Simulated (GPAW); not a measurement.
# Se on a S site in MoS2 monolayer: the Se K absorption edge, part 2 of 3

Aim: near-edge spectra at the defect, next to it and farther off in Se on a S site in MoS2 monolayer.

GPAW 26.7.0; X-ray absorption from dipole matrix elements to empty bands, plane-wave PAW PBE.

So far. Step 3 (Ground state of the crystal): The mesh shows a gap of 1.69 eV. The excited electron is kept all the same, which keeps the cell neutral.

## (5) Spectrum with XCH, Se atom 8

The holes are 8.4 Å apart. In GPAW the data set carries the hole's charge, so charge=0 means a charged cell and charge=-1 a neutral one. The excited electron is kept in the cell, where it fills the lowest empty states and screens the hole. After the field has converged, empty bands are computed with the density fixed and the dipole matrix elements are summed.

The absorber has 3 Mo at 2.53 Å (pyramidal; the defect atom itself).

xas.py

```python
import numpy as np
from ase import Atoms
from ase.parallel import parprint, paropen
from gpaw import GPAW, PW, FermiDirac, Mixer, MixerDif, setup_paths
from gpaw.test import gen
setup_paths.insert(0, '.')
gen('Se', name='fch1s', xcname='PBE', corehole=(1, 0, 1), write_xml=True)
from gpaw.mpi import world
world.barrier()

atoms = Atoms('Mo7SeS13',
    cell=[[-6.36, -5.50792157, 0],
     [1.59, -8.26188235, 0],
     [0, 0, 12.73]],
    scaled_positions=[[0.0021658, 0.9994992, 0.5000021],
     [0.2857742, 0.1433177, 0.4991096],
     [0.14249, 0.5715391, 0.4991398],
     [0.5698256, 0.2879181, 0.4999399],
     [0.4286925, 0.7142169, 0.4987391],
     [0.8574923, 0.4282896, 0.4990993],
     [0.7140292, 0.8555014, 0.4999947],
     [0.7617031, 0.0477497, 0.6360074],
     [0.0487569, 0.190739, 0.6221423],
     [0.9051983, 0.6174689, 0.6223143],
     [0.3317435, 0.3347581, 0.622254],
     [0.1920222, 0.760585, 0.6221146],
     [0.6191373, 0.4775631, 0.6220095],
     [0.4748538, 0.9047134, 0.6219745],
     [0.7620956, 0.0475402, 0.3792845],
     [0.0480553, 0.1898736, 0.3763785],
     [0.9042743, 0.6192559, 0.3763657],
     [0.3334978, 0.3338316, 0.37634],
     [0.1901672, 0.7619023, 0.3762531],
     [0.6194843, 0.475706, 0.3762187],
     [0.476377, 0.905153, 0.3763057]],
    pbc=True)
atoms.calc = calc = GPAW(legacy_gpaw=True, mode=PW(400, force_complex_dtype=True), xc='PBE', setups={7: 'fch1s'},
    kpts={'size': (2, 2, 1), 'gamma': True}, occupations=FermiDirac(0.04),
    charge=-1, mixer=Mixer(0.05, 8, 50), maxiter=150,
    convergence={'density': 0.0001, 'eigenstates': 1e-6}, txt='scf.txt')
energy = atoms.get_potential_energy() + calc.get_reference_energy()
ef = calc.get_fermi_level()
out = dict(energy=energy, fermi=ef, forces=atoms.get_forces().tolist())
parprint(f'all-electron energy {energy:.4f} eV, Fermi level {ef:.4f} eV')
ev = np.array([[calc.get_eigenvalues(k, s) for k in range(len(calc.get_ibz_k_points()))] for s in range(calc.get_number_of_spins())])
out['homo'], out['lumo'], out['counts'] = ev[ev < ef].max(), ev[ev > ef].min(), sorted(set((ev < ef).sum((0, 2)).tolist()))
out['filled'] = (ev[:, 0] < ef).sum(1).tolist()

from ase.units import Ha
from gpaw.xas import dipole_matrix_elements
nb = int(calc.get_number_of_electrons() / 2) + 253
top, nb = nb, nb + 8 + nb // 12
nscf = calc.fixed_density(kpts={'size': (2, 2, 1), 'gamma': True}, nbands=nb,
    convergence={'bands': top, 'eigenstates': 5e-3}, maxiter=60, txt='nscf.txt')
cell = atoms.cell.array
ops = [cell.T @ U.T @ np.linalg.inv(cell.T) for U in nscf.wfs.kd.symmetry.op_scc]
filled = [91]  # bands filled in the ground state, by spin
E = np.arange(-6, 28, 0.1)
fwhm = np.interp(E, [4, 25], [2.33, 3.5])
Y, X, zero, highest = 0, 0, 1e9, 1e9
for spin in range(nscf.get_number_of_spins()):
    wfs = nscf.wfs
    mine = wfs.bd.get_slice()  # this rank's bands
    A = dipole_matrix_elements(wfs.setups[7])
    eps = np.zeros((wfs.kd.nibzkpts, nb))
    d = np.zeros((3, A.shape[1], wfs.kd.nibzkpts, nb), complex)
    for kpt in wfs.kpt_u:
        if kpt.s == spin and 7 in kpt.P_ani:
            eps[kpt.k, mine] = kpt.eps_n * Ha
            d[:, :, kpt.k, mine] = (kpt.weight * wfs.nspins / 2) ** 0.5 * np.inner(A, kpt.P_ani[7])
    world.sum(eps)
    world.sum(d)
    T = np.einsum('amkn,bmkn->abkn', d, d.conj()).real
    T = sum(np.einsum('ai,ijkn,bj->abkn', R, T, R) for R in ops) / len(ops)
    empty = np.ones_like(eps, bool) & (np.arange(nb) >= filled[spin])
    zero, highest = min(zero, eps[empty].min()), min(highest, eps[:, top - 1].min())
    lines = [(eps, T, empty)] if spin == 0 else lines + [(eps, T, empty)]
for eps, T, empty in lines:
    f = np.einsum('aakn->akn', T).reshape(3, -1)
    x = eps.ravel() - zero
    w = np.interp(x, E, fwhm) / 2.35482
    g = np.exp(-0.5 * ((E[:, None] - x) / w) ** 2) / (w * (2 * np.pi) ** 0.5)
    Y = Y + (f * empty.ravel()) @ g.T
    X = X + (f * ~empty.ravel()) @ g.T
out.update(E=E.round(2).tolist(), xas=Y.tolist(), xes=X.tolist(), zero=zero, valid=highest - zero, nk=len(eps), nb=nb)
for i in range(0, len(E), 10):
    parprint(f'{E[i]:7.2f}', *(f'{v:10.3e}' for v in Y[:, i]))
import json
with paropen('out.json', 'w') as f:
    json.dump(out, f)
```

Started as:

```sh
> OMP_NUM_THREADS=1 mpirun -n 4 gpaw python xas.py
```

Numbers of over 12 decimals in the logs are rounded to 6 here.

The program printed:

```text
Input parameters:
  charge: -1
  convergence: {density: 0.0001,
                eigenstates: 1e-06}
  kpts: {gamma: True,
         size: (2, 2, 1)}
  maxiter: 150
  mixer: {backend: pulay,
          beta: 0.05,
          method: separate,
          nmaxold: 8,
          weight: 50}
  mode: {ecut: 400.0,
         force_complex_dtype: True,
         name: pw}
  occupations: {fixmagmom: False,
                name: fermi-dirac,
                width: 0.04}
  setups: {7: fch1s}
  xc: PBE

Initialize ...

[... PAW data sets ...]

Reference energy: -965487.792309  # eV

Spin-paired calculation

[... convergence settings ...]
Symmetries present (total): 1
  [... symmetry matrices ...]

4 k-points: 2 x 2 x 1 Monkhorst-Pack grid + [1/4,1/4,0.000000]
4 k-points in the irreducible part of the Brillouin zone
       k-points in crystal coordinates                weights
   0:     0.00000000    0.00000000    0.00000000          1/4
   1:     0.00000000    0.50000000    0.00000000          1/4
   2:     0.50000000    0.00000000    0.00000000          1/4
   3:     0.50000000    0.50000000    0.00000000          1/4

Wave functions: Plane wave expansion
  Cutoff energy: 400.000 eV
  Number of coefficients (min, max): 14195, 14210
  Pulay-stress correction: 0.000000 eV/Ang^3 (de/decut=0.000000)
  Using FFTW library
  Wavefunction extrapolation:
    Improved wavefunction reuse through dual PAW basis

Occupation numbers: Fermi-Dirac:
  width: 0.0400  # eV

Eigensolver
   Davidson(niter=2)

Densities:
  Coarse grid: 40*40*60 grid
  Fine grid: 80*80*120 grid
  Total Charge: 0.000000

Density mixing:
  Method: separate
  Backend: pulay
  Linear mixing parameter: 0.05
  old densities: 8
  Width of damping distribution: 1.1
  Damping of long wavelength oscillations: 50

[... Hamiltonian set-up ...]
Number of atoms: 21
Number of atomic orbitals: 147
Number of bands in calculation: 114
Number of valence electrons: 183
Bands to converge: occupied

... initialized

Initializing position-dependent things.

Density initialized from atomic densities
Creating initial wave functions:
  114 bands from LCAO basis set

                        S
           Se
                   SMo
             S       S
              Mo      MoS
        S  S   S   S
         Mo     Mo      Mo
           MoS       S

        S      S

Atomic positions and initial magnetic moments

Positions:
   0 Mo     1.575429   -8.269674    6.365027    ( 0.0000,  0.0000,  0.0000)
   1 Mo    -1.589649   -2.758096    6.353665    ( 0.0000,  0.0000,  0.0000)
   2 Mo     0.002511   -5.506813    6.354050    ( 0.0000,  0.0000,  0.0000)
   3 Mo    -3.166301   -5.517300    6.364235    ( 0.0000,  0.0000,  0.0000)
   4 Mo    -1.590879   -8.261981    6.348949    ( 0.0000,  0.0000,  0.0000)
   5 Mo    -4.772671   -8.261479    6.353534    ( 0.0000,  0.0000,  0.0000)
   6 Mo    -3.180978  -11.000869    6.364933    ( 0.0000,  0.0000,  0.0000)
[...]
18 S      0.001961   -7.342173    4.789702    ( 0.0000,  0.0000,  0.0000)
  19 S     -3.183548   -7.342298    4.789264    ( 0.0000,  0.0000,  0.0000)
  20 S     -1.590564  -10.102115    4.790372    ( 0.0000,  0.0000,  0.0000)

Unit cell:
           periodic     x           y           z      points  spacing
  1. axis:    yes   -6.360000   -5.507922    0.000000    40     0.1822
  2. axis:    yes    1.590000   -8.261882    0.000000    40     0.1822
  3. axis:    yes    0.000000    0.000000   12.730000    60     0.2122

  Lengths:   8.413489   8.413489  12.730000
  Angles:   90.000000  90.000000  60.000000

Effective grid spacing dv^(1/3) = 0.2011

iter:   1  -180.288261
iter:   2  -174.144962   -0.53  -1.09
iter:   3  -164.904090   -0.34  -1.14
iter:   4  -164.487021   -1.50  -1.30
iter:   5  -163.521954   -1.73  -1.35
iter:   6  -162.693106   -1.36  -1.44
iter:   7  -162.726932   -2.06  -1.70
iter:   8  -163.075317   -1.66  -1.79
iter:   9  -162.671337   -2.10  -1.91
iter:  10  -162.654620   -2.91  -2.29
iter:  11  -162.654707c  -2.79  -2.41
iter:  12  -162.631750c  -3.49  -2.53
iter:  13  -162.630958c  -4.01  -2.90
iter:  14  -162.633506c  -4.13  -3.05
iter:  15  -162.630459c  -4.19  -2.92
iter:  16  -162.630233c  -4.70  -3.48
iter:  17  -162.630421c  -5.35  -3.60
iter:  18  -162.630298c  -6.11c -3.68
iter:  19  -162.630240c  -5.92  -3.92
iter:  20  -162.630271c  -6.64c -4.00c

Converged after 20 iterations.

Dipole moment: (8.916266, 29.595176, 0.144012) |e|*Ang

Energy contributions relative to reference atoms: (reference = -965487.792309)

Kinetic:        +14.732567
Potential:      -59.100006
External:        +0.000000
XC:            -116.783157
Entropy (-ST):   -0.071237
Local:           -1.444057
SIC:             +0.000000
--------------------------
Free energy:   -162.665889
Extrapolated:  -162.630271

Showing only first 2 kpts
 Kpt  Band  Eigenvalues  Occupancy
  0    89     -0.02210    2.00000
  0    90      0.60066    2.00000
  0    91      2.57906    0.08167
  0    92      2.58279    0.07466

  1    89      0.35909    2.00000
  1    90      0.40597    2.00000
  1    91      2.44614    1.08305
[...]
Fermi level: 2.45279

No gap
No difference between direct/indirect transitions

Forces in eV/Ang:
  0 Mo   -0.56036   -0.37789   -0.74706
  1 Mo   -0.10839   -0.04885    0.02813
  2 Mo    0.10032   -0.07215    0.02772
  3 Mo    0.61980   -0.27810   -0.73792
  4 Mo    0.00624    0.00138    0.03131
  5 Mo    0.00025    0.12546    0.02646
  6 Mo   -0.05937    0.69244   -0.73506
[...]
18 S     0.02018   -0.10125    0.00443
 19 S     0.07458    0.05445   -0.00053
 20 S    -0.09017    0.03268   -0.00022
Scalar-relativistic atomic PBE calculation for Se (Selenium, Z=34)
Core hole in 1s state (1s occupation: 1.0)
600 radial gridpoints.
|------------------------------------------------|
|------------------------------------------------|
[... the atom generator's iteration count ...]

Energy contributions:
-------------------------
Kinetic:    +1995.332652
XC:           -77.338929
Potential:  -3880.415820
-------------------------
Total:      -1962.422097

state      eigenvalue         ekin         rmax
-----------------------------------------------
1s^1.0 :  -474.645999   596.265971        0.029
2s^2.0 :   -62.888667   119.745014        0.161
2p^6.0 :   -56.461753   117.818727        0.128
3s^2.0 :    -8.979962    28.652734        0.489
3p^6.0 :    -6.776424    26.375695        0.482
3d^10.0:    -2.889029    21.572423        0.430
4s^2.0 :    -1.099374     4.413458        1.422
4p^4.0 :    -0.643622     3.138376        1.627
-----------------------------------------------
(units: Bohr and Hartree)

Generating PAW setup
Kinetic energy of the core from tauc = 1996.400626
Cutoffs:
rc(s)=1.600
rc(p)=1.900
rc(d)=1.600
rc(vbar)=1.440
rc(comp)=1.600
rc(nct)=1.900

Kinetic energy of the core states: 1973.952231
Charge: 1.0
Core electrons: 27.0
Valence electrons: 6.0
Pseudo-core charge: 0.683671
Shape function alpha=3.906
Pseudo-electron charge 7.110734
state    eigenvalue         norm
--------------------------------
4s(2) :    -1.099374     1.141074
*s    :    -0.099374
4p(4) :    -0.643622     1.036229
*p    :     0.356378
*d    :     0.000000
--------------------------------

Diagonalizing with gridspacing h=0.050

state   all-electron     PAW
-------------------------------
4s:      -1.099374    -1.100023
4p:      -0.643622    -0.644201
*d:                   -0.133486
*f:                   -0.018142
-------------------------------
all-electron energy -965650.4226 eV, Fermi level 2.4528 eV
[...]
25.00  5.870e-08  5.927e-08  5.526e-08
  26.00  3.816e-08  3.916e-08  4.115e-08
  27.00  2.032e-08  2.129e-08  2.463e-08
```

Wall time 3.3 min (4 MPI ranks of Arm Neoverse V2, shared host); peak memory 0.92 GiB.

The Se K spectrum, Se atom 8, excited-electron core hole (neutral cell) (energy from the bottom of the conduction band, which holds the excited electron; intensity scaled to a mean of 1 over the first 20 eV):

```tsv
E (eV)	isotropic	ε ∥ x	ε ∥ z
-2.00	0.15	0.19	0.07
-1.25	0.58	0.73	0.29
-0.50	1.35	1.65	0.76
0.25	1.94	2.27	1.27
1.00	1.87	2.05	1.51
1.75	1.39	1.38	1.39
2.50	0.89	0.80	1.07
3.25	0.52	0.39	0.76
4.00	0.36	0.18	0.71
4.75	0.44	0.18	0.98
5.50	0.64	0.31	1.32
6.25	0.81	0.51	1.42
7.00	0.90	0.73	1.24
7.75	0.98	0.94	1.04
8.50	1.06	1.12	0.96
9.25	1.15	1.25	0.95
10.00	1.23	1.35	1.00
10.75	1.28	1.38	1.08
11.50	1.25	1.30	1.14
12.25	1.12	1.14	1.09
13.00	0.96	0.96	0.94
13.75	0.81	0.83	0.76
14.50	0.74	0.78	0.67
15.25	0.77	0.81	0.70
16.00	0.86	0.87	0.85
16.75	0.97	0.92	1.06
17.50	1.05	0.95	1.23
18.25	1.09	0.99	1.29
19.00	1.10	1.04	1.23
19.75	1.10	1.11	1.10
20.50	1.12	1.19	0.96
21.25	1.15	1.29	0.87
```

Main maxima below 20 eV (height): 0.6 eV (1.99) and 10.8 eV (1.28). A K edge sees empty p states; the first features are Se p mixed into the empty d states of the Mo neighbours, and the broad ones above probably into the cations' higher empty bands.

The energy difference (zero at 12694 eV) isn't read as a photon energy: for so heavy an absorber the terms left out (the hole's spin, the functional's error) amount to tens of eV or more.

## (6) Reference energy of the cell

The absorbing element, whose data set is made anew, changes for the next run, so it gets a reference energy of its own.

scf.py

```python
import numpy as np
from ase import Atoms
from ase.parallel import parprint, paropen
from gpaw import GPAW, PW, FermiDirac, Mixer, MixerDif, setup_paths
from gpaw.test import gen
setup_paths.insert(0, '.')
gen('S', name='nch1s', xcname='PBE', corehole=(1, 0, 0), write_xml=True)
from gpaw.mpi import world
world.barrier()

atoms = Atoms('Mo7SeS13',
    cell=[[-6.36, -5.50792157, 0],
     [1.59, -8.26188235, 0],
     [0, 0, 12.73]],
    scaled_positions=[[0.0021658, 0.9994992, 0.5000021],
     [0.2857742, 0.1433177, 0.4991096],
     [0.14249, 0.5715391, 0.4991398],
     [0.5698256, 0.2879181, 0.4999399],
     [0.4286925, 0.7142169, 0.4987391],
     [0.8574923, 0.4282896, 0.4990993],
     [0.7140292, 0.8555014, 0.4999947],
     [0.7617031, 0.0477497, 0.6360074],
     [0.0487569, 0.190739, 0.6221423],
     [0.9051983, 0.6174689, 0.6223143],
     [0.3317435, 0.3347581, 0.622254],
     [0.1920222, 0.760585, 0.6221146],
     [0.6191373, 0.4775631, 0.6220095],
     [0.4748538, 0.9047134, 0.6219745],
     [0.7620956, 0.0475402, 0.3792845],
     [0.0480553, 0.1898736, 0.3763785],
     [0.9042743, 0.6192559, 0.3763657],
     [0.3334978, 0.3338316, 0.37634],
     [0.1901672, 0.7619023, 0.3762531],
     [0.6194843, 0.475706, 0.3762187],
     [0.476377, 0.905153, 0.3763057]],
    pbc=True)
atoms.calc = calc = GPAW(legacy_gpaw=True, mode=PW(400, force_complex_dtype=True), xc='PBE', setups={14: 'nch1s'},
    kpts={'size': (2, 2, 1), 'gamma': True}, occupations=FermiDirac(0.02),
    charge=0, mixer=Mixer(0.05, 8, 50), maxiter=150,
    convergence={'density': 0.0001, 'eigenstates': 1e-6}, txt='scf.txt')
energy = atoms.get_potential_energy() + calc.get_reference_energy()
ef = calc.get_fermi_level()
out = dict(energy=energy, fermi=ef, forces=atoms.get_forces().tolist())
parprint(f'all-electron energy {energy:.4f} eV, Fermi level {ef:.4f} eV')
ev = np.array([[calc.get_eigenvalues(k, s) for k in range(len(calc.get_ibz_k_points()))] for s in range(calc.get_number_of_spins())])
out['homo'], out['lumo'], out['counts'] = ev[ev < ef].max(), ev[ev > ef].min(), sorted(set((ev < ef).sum((0, 2)).tolist()))
out['filled'] = (ev[:, 0] < ef).sum(1).tolist()
import json
with paropen('out.json', 'w') as f:
    json.dump(out, f)
```

Started as:

```sh
> OMP_NUM_THREADS=1 mpirun -n 4 gpaw python scf.py
```

The program printed:

```text
Input parameters:
  convergence: {density: 0.0001,
                eigenstates: 1e-06}
  kpts: {gamma: True,
         size: (2, 2, 1)}
  maxiter: 150
  mixer: {backend: pulay,
          beta: 0.05,
          method: separate,
          nmaxold: 8,
          weight: 50}
  mode: {ecut: 400.0,
         force_complex_dtype: True,
         name: pw}
  occupations: {fixmagmom: False,
                name: fermi-dirac,
[...]
3s(2) :    -0.634076     1.192540
*s    :     0.365924
3p(4) :    -0.257545     0.999977
*p    :     0.742455
*d    :     0.000000
--------------------------------

Diagonalizing with gridspacing h=0.050

state   all-electron     PAW
-------------------------------
3s:      -0.634076    -0.634693
3p:      -0.257545    -0.257957
*d:                    0.042231
*f:                    0.074234
-------------------------------
all-electron energy -978344.6756 eV, Fermi level 1.6625 eV
[key lines of the parts left out:]
Converged after 20 iterations.
Dipole moment: (9.305208, 28.274699, 0.077082) |e|*Ang
Free energy:   -153.576050
Fermi level: 1.66249
```

Run time: 64 s. Hardware: 4 MPI ranks; peak memory 0.52 GiB; 4.3 min of CPU time.

Reference energy: -978344.676 eV with the cores included.

## (7) Spectrum with XCH, S atom 15

The holes are 8.4 Å apart. The excited electron is kept in the cell, where it fills the lowest empty states and screens the hole. After the field has converged, empty bands are computed with the density fixed and the dipole matrix elements are summed.

The absorber has 3 Mo at 2.41 Å (pyramidal; 3.3 Å from the defect atom).

Edit xas.py of step 5 so:

```diff
@@ -6,3 +6,3 @@
 setup_paths.insert(0, '.')
-gen('Se', name='fch1s', xcname='PBE', corehole=(1, 0, 1), write_xml=True)
+gen('S', name='fch1s', xcname='PBE', corehole=(1, 0, 1), write_xml=True)
 from gpaw.mpi import world
@@ -36,3 +36,3 @@
     pbc=True)
-atoms.calc = calc = GPAW(legacy_gpaw=True, mode=PW(400, force_complex_dtype=True), xc='PBE', setups={7: 'fch1s'},
+atoms.calc = calc = GPAW(legacy_gpaw=True, mode=PW(400, force_complex_dtype=True), xc='PBE', setups={14: 'fch1s'},
     kpts={'size': (2, 2, 1), 'gamma': True}, occupations=FermiDirac(0.04),
@@ -58,3 +58,3 @@
 E = np.arange(-6, 28, 0.1)
-fwhm = np.interp(E, [4, 25], [2.33, 3.5])
+fwhm = np.interp(E, [4, 25], [0.9, 3.5])
 Y, X, zero, highest = 0, 0, 1e9, 1e9
@@ -63,3 +63,3 @@
     mine = wfs.bd.get_slice()  # this rank's bands
-    A = dipole_matrix_elements(wfs.setups[7])
+    A = dipole_matrix_elements(wfs.setups[14])
     eps = np.zeros((wfs.kd.nibzkpts, nb))
@@ -67,5 +67,5 @@
     for kpt in wfs.kpt_u:
-        if kpt.s == spin and 7 in kpt.P_ani:
+        if kpt.s == spin and 14 in kpt.P_ani:
             eps[kpt.k, mine] = kpt.eps_n * Ha
-            d[:, :, kpt.k, mine] = (kpt.weight * wfs.nspins / 2) ** 0.5 * np.inner(A, kpt.P_ani[7])
+            d[:, :, kpt.k, mine] = (kpt.weight * wfs.nspins / 2) ** 0.5 * np.inner(A, kpt.P_ani[14])
     world.sum(eps)
```

Started as:

```sh
> OMP_NUM_THREADS=1 mpirun -n 4 gpaw python xas.py
```

The program printed:

```text
Input parameters:
  charge: -1
  convergence: {density: 0.0001,
                eigenstates: 1e-06}
  kpts: {gamma: True,
         size: (2, 2, 1)}
  maxiter: 150
  mixer: {backend: pulay,
          beta: 0.05,
          method: separate,
          nmaxold: 8,
          weight: 50}
  mode: {ecut: 400.0,
         force_complex_dtype: True,
         name: pw}
  occupations: {fixmagmom: False,
[...]
*p    :     0.281008
*d    :     0.000000
--------------------------------

Diagonalizing with gridspacing h=0.050

state   all-electron     PAW
-------------------------------
3s:      -1.143740    -1.144551
3p:      -0.718992    -0.719674
*d:                   -0.150764
*f:                   -0.016520
-------------------------------
all-electron energy -975860.7196 eV, Fermi level 2.4685 eV
[...]
26.00  9.016e-07  9.292e-07  1.301e-06
  27.00  4.802e-07  5.014e-07  8.154e-07
[key lines of the parts left out:]
Converged after 21 iterations.
Dipole moment: (8.957149, 29.344033, -0.008604) |e|*Ang
Free energy:   -163.804774
Fermi level: 2.46854
```

The job ended after 3.3 min (4 MPI ranks; peak memory 0.92 GiB).

The S K spectrum, S atom 15, excited-electron core hole (neutral cell) (energy from the bottom of the conduction band, which holds the excited electron; intensity scaled to a mean of 1 over the first 20 eV):

```tsv
E (eV)	isotropic	ε ∥ x	ε ∥ z
-2.0	0.00	0.00	0.00
-1.0	0.06	0.08	0.02
0.0	3.14	4.02	1.40
1.0	1.90	1.90	1.89
2.0	1.11	1.09	1.14
3.0	0.30	0.20	0.49
4.0	0.15	0.06	0.34
5.0	0.55	0.13	1.39
6.0	0.90	0.51	1.68
7.0	0.79	0.78	0.79
8.0	1.09	1.18	0.91
9.0	1.13	1.26	0.86
10.0	1.25	1.39	0.97
11.0	1.31	1.41	1.10
12.0	1.05	0.98	1.21
13.0	0.84	0.79	0.94
14.0	0.66	0.66	0.67
15.0	0.68	0.73	0.58
16.0	0.85	0.89	0.77
17.0	0.99	0.93	1.13
18.0	1.10	1.02	1.26
19.0	1.09	1.10	1.07
20.0	1.04	1.14	0.84
21.0	1.03	1.18	0.73
```

Main maxima below 20 eV (height): 0.2 eV (3.52), 6.0 eV (0.90), 10.7 eV (1.34) and 18.4 eV (1.11). A K edge sees empty p states; the first features are S p mixed into the empty d states of the Mo neighbours, and the broad ones above probably into the cations' higher empty bands.

The total-energy difference is 2483.96 eV. One term is added: -16.94 eV, since the hole is spin-paired here and a spin-polarised one costs that much less in the free atom (computed apart). The photon energy is then 2467.02 eV. The functional leaves an error of a few eV in such absolute values.

(Continued in part 3 of 3.)

[Banner, clock and machine lines of the logs are left out without a mark of their own.]

[Logs are printed without paths, hosts, clocks, repeated set-up lines and the standing remarks that a program may print on its own settings, such as how far it seeks lower states.]

[Hosts, paths, dates, database ids (printed as entryN), source tags and the programs' standing remarks are cut or masked in the printed files.]

[Lists of maxima count a maximum above −3 eV only where it reaches 4 % of the highest in the window and stands out from its surroundings by 2 % of it (1.5 % where it reaches 55 %); shoulders and weaker maxima are passed over, and of the rest the first, up to two pre-edge ones and the few strongest are named.]
